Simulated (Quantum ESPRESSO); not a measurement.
# Band extrema and thermoelectric coefficients of InGa3As4 (ordered alloy, x = 0.75, cubic ordering, run in its primitive cell, cell built by hand), part 2 of 6

How do electrons and holes move in InGa3As4 (ordered alloy, x = 0.75, cubic ordering, run in its primitive cell, cell built by hand)? Find the band edges, their curvature and the transport coefficients against doping.

Quantum ESPRESSO 7.5; DFT PBEsol, scalar-relativistic, plane waves, GBRV ultrasoft pseudopotentials.

So far, gap on the ground-state mesh (eV): step 2 (a first look on a coarse mesh) 0.150.

The structure was built from a prototype and need not be the compound's stable phase.

### 3. Relaxing the structure

Band edges move by tens of meV for each per cent of volume, so cell and ions are relaxed before anything is read from the bands.

Contents of relax.in:

```
&CONTROL
  calculation   = 'vc-relax'
  prefix        = 'x'
  outdir        = './tmp'
  pseudo_dir    = './pseudo'
  tprnfor       = .true.
  tstress       = .true.
  forc_conv_thr = 2.0d-05
  etot_conv_thr = 1.0d-07
  nstep         = 40
/
&SYSTEM
  ibrav       = 0
  nat         = 8
  ntyp        = 3
  ecutwfc     = 45.0
  ecutrho     = 270.0
  occupations = 'smearing'
  smearing    = 'gaussian'
  degauss     = 0.002
/
&ELECTRONS
  conv_thr         = 1.0d-11
  mixing_beta      = 0.7
  electron_maxstep = 100
/
&IONS
/
&CELL
  press_conv_thr = 0.1
/
ATOMIC_SPECIES
 Ga     69.7230  Ga.upf
 In    114.8180  In.upf
 As     74.9216  As.upf
CELL_PARAMETERS angstrom
     5.754250000    0.000000000    0.000000000
     0.000000000    5.754250000    0.000000000
     0.000000000    0.000000000    5.754250000
ATOMIC_POSITIONS crystal
 Ga     0.000000000   0.000000000   0.500000000
 Ga     0.000000000   0.500000000   0.000000000
 Ga     0.500000000   0.000000000   0.000000000
 In     0.500000000   0.500000000   0.500000000
 As     0.250000000   0.250000000   0.750000000
 As     0.250000000   0.750000000   0.250000000
 As     0.750000000   0.250000000   0.250000000
 As     0.750000000   0.750000000   0.750000000
K_POINTS automatic
 6 6 6 0 0 0
```

Started as:

```console
> OMP_NUM_THREADS=1 mpirun -n 8 pw.x -nk 8 -in relax.in > relax.out
```

What it wrote:

```text
[banner, memory and clock lines left out]
Program PWSCF v.7.5

     Message from routine setup:
     using ibrav=0 with symmetry is DISCOURAGED, use correct ibrav instead

     G-vector sticks info

     bravais-lattice index     =            0
     lattice parameter (alat)  =      10.8740  a.u.
     unit-cell volume          =    1285.7685 (a.u.)^3
     number of atoms/cell      =            8
     number of atomic types    =            3
     number of electrons       =        90.00
     number of Kohn-Sham states=           54
     kinetic-energy cutoff     =      45.0000  Ry
     charge density cutoff     =     270.0000  Ry
     scf convergence threshold =      1.0E-11
     mixing beta               =       0.7000
     number of iterations used =            8  plain     mixing
     energy convergence thresh.=      1.0E-07
     force convergence thresh. =      2.0E-05
     press convergence thresh. =      1.0E-01
     Exchange-correlation= SLA  PW   PSX  PSC
                           (   1   4  10   8   0   0   0)
     nstep                     =           40

     celldm(1)=  10.873957  celldm(2)=   0.000000  celldm(3)=   0.000000
     celldm(4)=   0.000000  celldm(5)=   0.000000  celldm(6)=   0.000000

     crystal axes: (cart. coord. in units of alat)
               a(1) = (   1.000000   0.000000   0.000000 )
               a(2) = (   0.000000   1.000000   0.000000 )
               a(3) = (   0.000000   0.000000   1.000000 )

     reciprocal axes: (cart. coord. in units 2 pi/alat)
               b(1) = (  1.000000  0.000000  0.000000 )
               b(2) = (  0.000000  1.000000  0.000000 )
               b(3) = (  0.000000  0.000000  1.000000 )

     PseudoPot. # 1 for Ga read from file:
     ./pseudo/Ga.upf
     Pseudo is Ultrasoft + core correction, Zval = 19.0
     Using radial grid of  871 points,  6 beta functions with:
                l(1) =   0
                l(2) =   0
                l(3) =   1
                l(4) =   1
                l(5) =   2
                l(6) =   2
     Q(r) pseudized with  8 coefficients,  rinner =    1.250   1.250   1.250
                                                       1.250   1.250

     PseudoPot. # 2 for In read from file:
     ./pseudo/In.upf
     Pseudo is Ultrasoft + core correction, Zval = 13.0
     Using radial grid of  889 points,  6 beta functions with:
                l(1) =   0
                l(2) =   0
                l(3) =   1
                l(4) =   1
                l(5) =   2
                l(6) =   2
     Q(r) pseudized with  6 coefficients,  rinner =    1.400   1.400   1.400
                                                       1.400   1.400

     PseudoPot. # 3 for As read from file:
     ./pseudo/As.upf
     Pseudo is Ultrasoft + core correction, Zval =  5.0
     Using radial grid of  875 points,  6 beta functions with:
                l(1) =   0
                l(2) =   0
                l(3) =   1
                l(4) =   1
[...]
Q(r) pseudized with  8 coefficients,  rinner =    1.300   1.300   1.300
                                                       1.300   1.300

     atomic species   valence    mass     pseudopotential
     Ga               19.00    69.72300     Ga( 1.00)
     In               13.00   114.81800     In( 1.00)
     As                5.00    74.92160     As( 1.00)

     24 Sym. Ops. (no inversion) found

   Cartesian axes

     site n.     atom                  positions (alat units)
         1        Ga     tau(   1) = (   0.0000000   0.0000000   0.5000000  )
         2        Ga     tau(   2) = (   0.0000000   0.5000000   0.0000000  )
         3        Ga     tau(   3) = (   0.5000000   0.0000000   0.0000000  )
         4        In     tau(   4) = (   0.5000000   0.5000000   0.5000000  )
         5        As     tau(   5) = (   0.2500000   0.2500000   0.7500000  )
         6        As     tau(   6) = (   0.2500000   0.7500000   0.2500000  )
         7        As     tau(   7) = (   0.7500000   0.2500000   0.2500000  )
         8        As     tau(   8) = (   0.7500000   0.7500000   0.7500000  )

     number of k points=    20  Gaussian smearing, width (Ry)=  0.0020
                       cart. coord. in units 2pi/alat
        k(    1) = (   0.0000000   0.0000000   0.0000000), wk =   0.0092593
        k(    2) = (   0.0000000   0.0000000   0.1666667), wk =   0.0555556
        k(    3) = (   0.0000000   0.0000000   0.3333333), wk =   0.0555556
        k(    4) = (   0.0000000   0.0000000  -0.5000000), wk =   0.0277778
        k(    5) = (   0.0000000   0.1666667   0.1666667), wk =   0.1111111
        k(    6) = (   0.0000000   0.1666667   0.3333333), wk =   0.2222222
        k(    7) = (   0.0000000   0.1666667  -0.5000000), wk =   0.1111111
        k(    8) = (   0.0000000   0.3333333   0.3333333), wk =   0.1111111
        k(    9) = (   0.0000000   0.3333333  -0.5000000), wk =   0.1111111
        k(   10) = (   0.0000000  -0.5000000  -0.5000000), wk =   0.0277778
        k(   11) = (   0.1666667   0.1666667   0.1666667), wk =   0.0740741
        k(   12) = (   0.1666667   0.1666667   0.3333333), wk =   0.2222222
        k(   13) = (   0.1666667   0.1666667  -0.5000000), wk =   0.1111111
        k(   14) = (   0.1666667   0.3333333   0.3333333), wk =   0.2222222
        k(   15) = (   0.1666667   0.3333333  -0.5000000), wk =   0.2222222
        k(   16) = (   0.1666667  -0.5000000  -0.5000000), wk =   0.0555556
[...]
Dense  grid:    96177 G-vectors     FFT dimensions: (  60,  60,  60)

     Smooth grid:    52515 G-vectors     FFT dimensions: (  48,  48,  48)

     Initial potential from superposition of free atoms

     starting charge      85.4991, renormalised to      90.0000
     Starting wfcs are   61 randomized atomic wfcs

     per-process dynamical memory:   111.0 Mb

     Self-consistent Calculation

     iteration #  1     ecut=    45.00 Ry     beta= 0.70
     Davidson diagonalization with overlap
     ethr =  1.00E-02,  avg # of iterations =  3.5

     total energy              =   -1482.85773585 Ry
     estimated scf accuracy    <      72.62539109 Ry

     iteration #  2     ecut=    45.00 Ry     beta= 0.70
     Davidson diagonalization with overlap
     ethr =  1.00E-02,  avg # of iterations =  3.0

     total energy              =   -1529.48166546 Ry
     estimated scf accuracy    <     111.59955944 Ry

     iteration #  3     ecut=    45.00 Ry     beta= 0.70
     Davidson diagonalization with overlap
     ethr =  1.00E-02,  avg # of iterations =  3.5

     total energy              =   -1539.77493272 Ry
[...]
3        Ga     tau(   3) = (   0.5006429   0.0000000   0.0000000  )
         4        In     tau(   4) = (   0.5006429   0.5006429   0.5006429  )
         5        As     tau(   5) = (   0.2408733   0.2408733   0.7604125  )
         6        As     tau(   6) = (   0.2408733   0.7604125   0.2408733  )
         7        As     tau(   7) = (   0.7604125   0.2408733   0.2408733  )
         8        As     tau(   8) = (   0.7604125   0.7604125   0.7604125  )

     number of k points=    20  Gaussian smearing, width (Ry)=  0.0020
                       cart. coord. in units 2pi/alat
[...]
k(   13) = (   0.1664526   0.1664526  -0.4993579), wk =   0.1111111
        k(   14) = (   0.1664526   0.3329053   0.3329053), wk =   0.2222222
        k(   15) = (   0.1664526   0.3329053  -0.4993579), wk =   0.2222222
        k(   16) = (   0.1664526  -0.4993579  -0.4993579), wk =   0.0555556
        k(   17) = (   0.3329053   0.3329053   0.3329053), wk =   0.0740741
        k(   18) = (   0.3329053   0.3329053  -0.4993579), wk =   0.1111111
        k(   19) = (   0.3329053  -0.4993579  -0.4993579), wk =   0.0555556
        k(   20) = (  -0.4993579  -0.4993579  -0.4993579), wk =   0.0092593

     Dense  grid:    96969 G-vectors     FFT dimensions: (  60,  60,  60)

     Smooth grid:    52515 G-vectors     FFT dimensions: (  48,  48,  48)

     Initial potential from superposition of free atoms

     starting charge      85.4991, renormalised to      90.0000
     Starting wfcs are   61 randomized atomic wfcs

     per-process dynamical memory:   111.8 Mb

     Self-consistent Calculation

[...]
total energy              =   -1538.25264534 Ry
[...]
iteration # 11     ecut=    45.00 Ry     beta= 0.70
     Davidson diagonalization with overlap
     ethr =  1.22E-07,  avg # of iterations =  3.4

     total energy              =   -1538.25265350 Ry
     estimated scf accuracy    <       0.00001422 Ry

     iteration # 12     ecut=    45.00 Ry     beta= 0.70
     Davidson diagonalization with overlap
     ethr =  1.58E-08,  avg # of iterations =  3.9

     total energy              =   -1538.25266011 Ry
     estimated scf accuracy    <       0.00000040 Ry

     iteration # 13     ecut=    45.00 Ry     beta= 0.70
     Davidson diagonalization with overlap
     ethr =  4.47E-10,  avg # of iterations =  5.0

     total energy              =   -1538.25266038 Ry
     estimated scf accuracy    <          5.1E-09 Ry

     iteration # 14     ecut=    45.00 Ry     beta= 0.70
     Davidson diagonalization with overlap
     ethr =  5.63E-12,  avg # of iterations =  6.7

     total energy              =   -1538.25266039 Ry
     estimated scf accuracy    <          1.3E-09 Ry

     iteration # 15     ecut=    45.00 Ry     beta= 0.70
     Davidson diagonalization with overlap
     ethr =  1.43E-12,  avg # of iterations =  2.5

     total energy              =   -1538.25266039 Ry
     estimated scf accuracy    <          8.4E-11 Ry

     iteration # 16     ecut=    45.00 Ry     beta= 0.70
     Davidson diagonalization with overlap
     ethr =  1.00E-13,  avg # of iterations =  4.3

     total energy              =   -1538.25266039 Ry
     estimated scf accuracy    <          4.0E-11 Ry

     iteration # 17     ecut=    45.00 Ry     beta= 0.70
     Davidson diagonalization with overlap
     ethr =  1.00E-13,  avg # of iterations =  1.9

     total energy              =   -1538.25266039 Ry
     estimated scf accuracy    <          1.1E-12 Ry

     iteration # 18     ecut=    45.00 Ry     beta= 0.70
     Davidson diagonalization with overlap
     ethr =  1.00E-13,  avg # of iterations =  1.0

     End of self-consistent calculation

[...]
k = 0.0000 0.0000 0.3329 (  6583 PWs)   bands (ev):

[...]
k = 0.0000 0.0000-0.4994 (  6528 PWs)   bands (ev):

[...]
k = 0.0000 0.1665 0.1665 (  6605 PWs)   bands (ev):

[...]
k = 0.0000 0.1665 0.3329 (  6577 PWs)   bands (ev):

[...]
k = 0.0000 0.1665-0.4994 (  6588 PWs)   bands (ev):

[...]
k = 0.0000 0.3329 0.3329 (  6580 PWs)   bands (ev):

[...]
k = 0.0000 0.3329-0.4994 (  6592 PWs)   bands (ev):

[...]
k = 0.0000-0.4994-0.4994 (  6536 PWs)   bands (ev):

[...]
k = 0.1665 0.1665 0.1665 (  6580 PWs)   bands (ev):

[...]
k = 0.1665 0.1665 0.3329 (  6570 PWs)   bands (ev):

[...]
k = 0.1665 0.1665-0.4994 (  6606 PWs)   bands (ev):

[...]
k = 0.1665 0.3329 0.3329 (  6562 PWs)   bands (ev):

[...]
k = 0.1665 0.3329-0.4994 (  6572 PWs)   bands (ev):

[...]
k = 0.1665-0.4994-0.4994 (  6544 PWs)   bands (ev):

[...]
9.6486  11.3181  11.4438  11.4438  11.8062  11.9223

          k = 0.3329 0.3329 0.3329 (  6557 PWs)   bands (ev):

[...]
9.3092  11.1241  11.1241  11.6101  11.6101  12.3979

          k = 0.3329 0.3329-0.4994 (  6570 PWs)   bands (ev):

[...]
9.3065  10.9431  11.0555  11.2534  11.3782  11.9122

          k = 0.3329-0.4994-0.4994 (  6584 PWs)   bands (ev):

[...]
-3.8321   0.5840   0.6020   0.6020   0.9755   4.9206   5.1701   5.1701
     5.4593   5.5364   5.7570   6.0152   6.0152   8.2754   8.2754   8.3426
     8.8381  11.2500  11.2500  11.3934  11.4752  11.6903

          k =-0.4994-0.4994-0.4994 (  6704 PWs)   bands (ev):

   -87.2204 -87.2204 -87.2204 -87.2203 -87.2203 -87.2203 -87.2081 -87.2080
   -87.2080  -7.8829  -7.8713  -7.8713  -7.8713  -7.8022  -7.8022  -7.8022
    -7.7964  -7.7964  -7.7452  -7.7452  -7.7452  -7.7424  -7.7424  -7.7424
    -7.3842  -7.3842  -7.3842  -7.2317  -7.2317  -3.8785  -3.8785  -3.8785
    -3.8635   0.4249   0.4249   0.4249   0.7649   5.5751   5.5751   5.7459
     5.7459   5.7459   6.1004   6.1004   6.1004   7.6771   7.6771   7.6771
     8.2235  11.3008  11.3008  11.3008  11.7800  11.7800

     the Fermi energy is     6.9868 ev

!    total energy              =   -1538.25266039 Ry
     estimated scf accuracy    <          2.8E-15 Ry
     smearing contrib. (-TS)   =      -0.00000056 Ry
     internal energy E=F+TS    =   -1538.25265983 Ry

     The total energy is F=E-TS. E is the sum of the following terms:
     one-electron contribution =   -1306.11658014 Ry
     hartree contribution      =     687.94413196 Ry
     xc contribution           =    -306.60175811 Ry
     ewald contribution        =    -613.47845355 Ry

     convergence has been achieved in  18 iterations

     Forces acting on atoms (cartesian axes, Ry/au):

     atom    1 type  1   force =     0.00000000    0.00000000    0.00000000
     atom    2 type  1   force =     0.00000000    0.00000000    0.00000000
     atom    3 type  1   force =     0.00000000    0.00000000    0.00000000
     atom    4 type  2   force =     0.00000000    0.00000000    0.00000000
     atom    5 type  3   force =     0.00001105    0.00001105   -0.00001105
     atom    6 type  3   force =     0.00001105   -0.00001105    0.00001105
     atom    7 type  3   force =    -0.00001105    0.00001105    0.00001105
     atom    8 type  3   force =    -0.00001105   -0.00001105   -0.00001105

     Total force =     0.000038     Total SCF correction =     0.000000

     Computing stress (Cartesian axis) and pressure

          total   stress  (Ry/bohr**3)                   (kbar)     P=        0.06
   0.00000040   0.00000000   0.00000000            0.06        0.00        0.00
   0.00000000   0.00000040   0.00000000            0.00        0.06        0.00
   0.00000000   0.00000000   0.00000040            0.00        0.00        0.06

     XML data file, charge density, pseudopotentials, collected wavefunctions
```

The job ended after 4.8 min (8 MPI ranks of Arm Neoverse V1, shared host; peak memory 0.18 GiB; 39 min of CPU time).

The steps of the relaxation:

```tsv
step	energy less that of the first step (eV)	largest force (eV/Å)	volume (Å³)
1	0.0000	1.3741	190.53
2	-0.1328	0.9169	191.44
3	-0.2187	0.4605	191.95
4	-0.2497	0.0404	191.99
5	-0.2502	0.0014	191.75
6	-0.2504	0.0088	191.46
7	-0.2505	0.0042	191.29
8	-0.2505	0.0006	191.27
9	-0.2505	0.0005	191.27
10	-0.2523	0.0005	191.27
```

```tsv
conventional cell, symmetrised	before	after	change
a (Å)	5.754	5.762	+0.1 %
b (Å)	5.754	5.762	+0.1 %
c (Å)	5.754	5.762	+0.1 %
volume (Å³/atom)	23.82	23.91	+0.4 %
```

The atoms that moved most (Å, as changes of fractional coordinates times the final cell):

```tsv
atom	dx	dy	dz	length
As8	0.054	0.054	0.054	0.094
As7	0.054	-0.054	-0.054	0.094
As6	-0.054	0.054	-0.054	0.094
As5	-0.054	-0.054	0.054	0.094
```

Numbers from this step:

* free energy: -20928.9936 eV
* energy per atom: -2616.1242 eV
* volume per atom: 23.91 Å³
* pressure: 0.006000 GPa
* gap on the ground-state mesh: 0.1013 eV

The relaxation ends with a largest force of 4.9e-4 eV/Å.

(Continued in part 3 of 6.)

[Launcher and loader lines and one remark on files are left out of these logs.]

[Logs are printed without paths, hosts, clocks, repeated set-up lines and the standing remarks that a program may print on its own settings, such as how far it seeks lower states.]

[Hosts, paths, dates, database ids (printed as entryN), source tags and the programs' standing remarks are cut or masked in the printed files.]
